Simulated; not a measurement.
**TaSe2 (1T sheet): how robust is the cRPA U?**

Wanted: the sensitivity and cost of U and J for TaSe2 (1T sheet).

Main program and level: unnamed code; constrained RPA on PBE, plane waves, PAW.

Report form: the programs' logs are mostly left out.

### Step 1. Set-up

The cell holds 3 atoms: 1 Ta and 2 Se. Cell: a = 3.530 Å, b = 3.530 Å, c = 29.947 Å, α = 90.0°, β = 90.0°, γ = 120.0°. Vacuum lies along c.

The structure was relaxed with PBE. The structure was generated from a model, not taken from a measurement. The runs that relaxed it are not among those shown. The program's search for lower electronic states was switched off, so nothing shows that the state found is the lowest. Spin-orbit coupling is left out unless a step names it. The default PAW set here is soft_2. Its files were made with PBE. The Coulomb interaction is cut off across the vacuum.

### Step 2. Base: Ta t2g, bands v1 to c2, 6×6×1 mesh, medium accuracy

Constrained RPA screens the interaction with every transition except those inside the target bands, which a later many-body model would treat itself.

The input, input.yaml:

```yaml
crystal:
  lattice:
    - [0.0, 2.49597333, 2.49597333]
    - [2.49597333, -2.49597333, 0.0]
    - [17.28985399, 17.28985399, -17.28985399]
  atoms:
    - { symbol: Ta, position: [0.0, 0.0, 0.3184544851] }
    - { symbol: Se, position: [0.3333333333, 0.6666666667, 0.3729018193] }
    - { symbol: Se, position: [0.6666666667, 0.3333333333, 0.2640071508] }
  periodic: [true, true, false]
kpoints:
  mp_grid: { grid: [9, 9, 1] }
hamiltonian:
  xc: pbe
scf:
  occupations: { method: gaussian, width: 0.08 }
  n_extra_bands: 19
  max_iter: 150
  lower_state_search: "off"
output:
  crpa:
    kmesh: [6, 6, 1]
    target_bands: [v1, c2]
    projections: [{ species: Ta, l: d, shell: 5, orbitals: [dxz, dyz, dxy] }]
  local_orbitals:
    kmesh: [12, 12, 1]
    orbitals: [{ species: Ta, l: d, shell: 5, orbitals: [dxz, dyz, dxy] }]
    window: { bands: [v1, c2] }
    seedname: lo
```

Run with:

```
$ dft run input.yaml --threads 8 --pin off --max-ram 14745MiB --backend cpu --events-out ev --progress --plain --runs-dir out
```

It took 89 s on 8 threads of Arm Neoverse V2, shared host; peak memory 2.8 GiB.

Numbers from this step:

```yaml
u: 1.571 eV
u_prime_inter_orbital: 1.118 eV
j: 0.2064 eV
bare_v: 8.774 eV
bare_j: 0.3000 eV
stated_bound_on_u: 0.001863 eV
u_over_bare_v: 0.1790
electrons_in_the_window: 1.0000
head_of_the_constrained_inverse_dielectric_matrix: 0.2884
least_eigenvalue_of_the_projection_s_overlap: 0.5019
target_functions: 3
bands_in_the_sums: 50
r_m_s_miss_of_the_model_bands: 0.01834 eV
width_of_the_target_bands: 3.465 eV
weight_of_the_projected_orbitals_in_the_window: 0.7437
```

On the Ta t2g shell, screening brings the on-site interaction from 8.8 eV down to U = 1.57 eV.

### Step 3. Changed: 9×9×1 mesh

Edit input.yaml of step 2 so:

```diff
@@ -21,9 +21,4 @@
   crpa:
-    kmesh: [6, 6, 1]
+    kmesh: [9, 9, 1]
     target_bands: [v1, c2]
     projections: [{ species: Ta, l: d, shell: 5, orbitals: [dxz, dyz, dxy] }]
-  local_orbitals:
-    kmesh: [12, 12, 1]
-    orbitals: [{ species: Ta, l: d, shell: 5, orbitals: [dxz, dyz, dxy] }]
-    window: { bands: [v1, c2] }
-    seedname: lo
```

Elapsed: 4.2 min, on 8 threads; peak memory 3.1 GiB.

This step gave:

```
U                                                 : 1.618 eV
U prime (inter-orbital)                           : 1.171 eV
J                                                 : 0.2028 eV
bare V                                            : 8.655 eV
bare J                                            : 0.2956 eV
stated bound on U                                 : 0.001795 eV
U over bare V                                     : 0.1870
electrons in the window                           : 1.0000
head of the constrained inverse dielectric matrix : 0.2792
least eigenvalue of the projection's overlap      : 0.4959
target functions                                  : 3
bands in the sums                                 : 50
width of the target bands                         : 3.465 eV
weight of the projected orbitals in the window    : 0.7437
```

On the Ta t2g shell, screening brings the on-site interaction from 8.7 eV down to U = 1.62 eV.

### Step 4. Changed: accuracy low

Edit input.yaml of step 3 so:

```diff
@@ -21,4 +21,5 @@
   crpa:
-    kmesh: [9, 9, 1]
+    kmesh: [6, 6, 1]
     target_bands: [v1, c2]
     projections: [{ species: Ta, l: d, shell: 5, orbitals: [dxz, dyz, dxy] }]
+    accuracy: low
```

Wall time 55 s (8 threads); peak memory 2.7 GiB.

Numbers from this step:

| Quantity | Value |
| --- | --- |
| U | 1.555 eV |
| U prime (inter-orbital) | 1.107 eV |
| J | 0.2042 eV |
| bare V | 8.774 eV |
| bare J | 0.3000 eV |
| stated bound on U | 0.04520 eV |
| U over bare V | 0.1772 |
| electrons in the window | 1.0000 |
| head of the constrained inverse dielectric matrix | 0.2884 |
| least eigenvalue of the projection's overlap | 0.5019 |
| target functions | 3 |
| bands in the sums | 50 |
| width of the target bands | 3.465 eV |
| weight of the projected orbitals in the window | 0.7437 |

On the Ta t2g shell, screening brings the on-site interaction from 8.8 eV down to U = 1.55 eV.

### Step 5. Changed: sums over states

Edit input.yaml of step 4 so:

```diff
@@ -24,2 +24,4 @@
     projections: [{ species: Ta, l: d, shell: 5, orbitals: [dxz, dyz, dxy] }]
-    accuracy: low
+    accuracy: sum_over_states
+    n_empty_bands: 46
+    ecut_chi: 136
```

The job ended after 13 s (8 threads; peak memory 1.1 GiB).

This variant gives U = 1.63 eV against 1.57 eV. It is a finite sum over empty states with no bound on its error and stays out of the table below.

### Step 6. Changed: a wide Fermi-Dirac smearing

Edit input.yaml of step 5 so:

```diff
@@ -15,3 +15,3 @@
 scf:
-  occupations: { method: gaussian, width: 0.08 }
+  occupations: { method: fermi_dirac, width: 1.0 }
   n_extra_bands: 19
@@ -24,4 +24 @@
     projections: [{ species: Ta, l: d, shell: 5, orbitals: [dxz, dyz, dxy] }]
-    accuracy: sum_over_states
-    n_empty_bands: 46
-    ecut_chi: 136
```

It took 2.4 s on 8 threads; peak memory 0.89 GiB.

Residual by cycle:

cycle, log10 residual and a bar from the least value:
```
        1       -0.4 ##############################
        2       -1.8 ########################
        3       -2.8 ####################
        4       -3.9 ################
        5       -5.3 ##########
        6       -6.8 ####
        7       -7.8
```

The run ended with an error.

After 7 cycles the residual stands at 1.7e-8.

The program's message: “Error: refused after 7 iterations: slab_electrons_in_vacuum = 1.67e-4 (threshold 1.00e-6); electrons that its smearing lays highest leave the slab for the vacuum on both its sides, from a quarter of t …”

The fault put into this input: a wide Fermi-Dirac smearing.

### Step 7. Changed: PBEsol

This step: constrained RPA on PBEsol, plane waves, PAW.

Edit input.yaml of step 6 so:

```diff
@@ -13,5 +13,5 @@
 hamiltonian:
-  xc: pbe
+  xc: pbesol
 scf:
-  occupations: { method: fermi_dirac, width: 1.0 }
+  occupations: { method: gaussian, width: 0.08 }
   n_extra_bands: 19
```

Elapsed: 85 s, on 8 threads; peak memory 2.8 GiB.

Numbers from this step:

```yaml
u: 1.521 eV
u_prime_inter_orbital: 1.072 eV
j: 0.2047 eV
bare_v: 8.734 eV
bare_j: 0.2981 eV
stated_bound_on_u: 0.001791 eV
u_over_bare_v: 0.1741
electrons_in_the_window: 1.0000
head_of_the_constrained_inverse_dielectric_matrix: 0.2748
least_eigenvalue_of_the_projection_s_overlap: 0.4977
target_functions: 3
bands_in_the_sums: 50
width_of_the_target_bands: 3.464 eV
weight_of_the_projected_orbitals_in_the_window: 0.7408
```

On the Ta t2g shell, screening brings the on-site interaction from 8.7 eV down to U = 1.52 eV.

### Step 8. Side by side

Times are wall times on 8 threads of Arm Neoverse V2, shared host, good to a factor of about two.

| run | bare V (eV) | U (eV) | J (eV) | bound on U (eV) | width (eV) | time |
| --- | --- | --- | --- | --- | --- | --- |
| target window | 8.77 | 1.571 | 0.206 | 0.0019 | 3.46 | 89 s |
| 9×9×1 mesh | 8.65 | 1.618 | 0.203 | 0.0018 | 3.46 | 4.2 min |
| accuracy low | 8.77 | 1.555 | 0.204 | 0.0452 | 3.46 | 55 s |
| PBEsol | 8.73 | 1.521 | 0.205 | 0.0018 | 3.46 | 85 s |

### Step 9. Results

| Property | Result |
| --- | --- |
| target window | U 1.57 eV, J 0.21 eV |
| 9×9×1 mesh | U 1.62 eV, J 0.20 eV |
| accuracy low | U 1.55 eV, J 0.20 eV |
| PBEsol | U 1.52 eV, J 0.20 eV |

**Reading.** 9×9×1 mesh moves U by +0.05 eV at 2.8 times the time. Accuracy low moves U by −0.02 eV (within the solver's bounds, for the mean over orbitals). PBEsol moves U by −0.05 eV. The printed bound covers the solver alone, not the mesh. The parent state is non-magnetic and the interaction static (zero frequency); U depends on the window and the orbitals, so it belongs to this model alone. Spin-orbit coupling, which is strong for atoms this heavy, is left out.

[Paths, hosts, dates, memory and timing lines, banners, echoed tables and standing remarks are left out of the program output.]

[Logs are printed without paths, hosts, clocks, repeated set-up lines and the standing remarks that a program may print on its own settings, such as how far it seeks lower states.]

[Runs of the session that timed out or met a known fault of the program may be left out.]

[Hosts, paths, dates, database ids (printed as entryN), source tags and the programs' standing remarks are cut or masked in the printed files.]
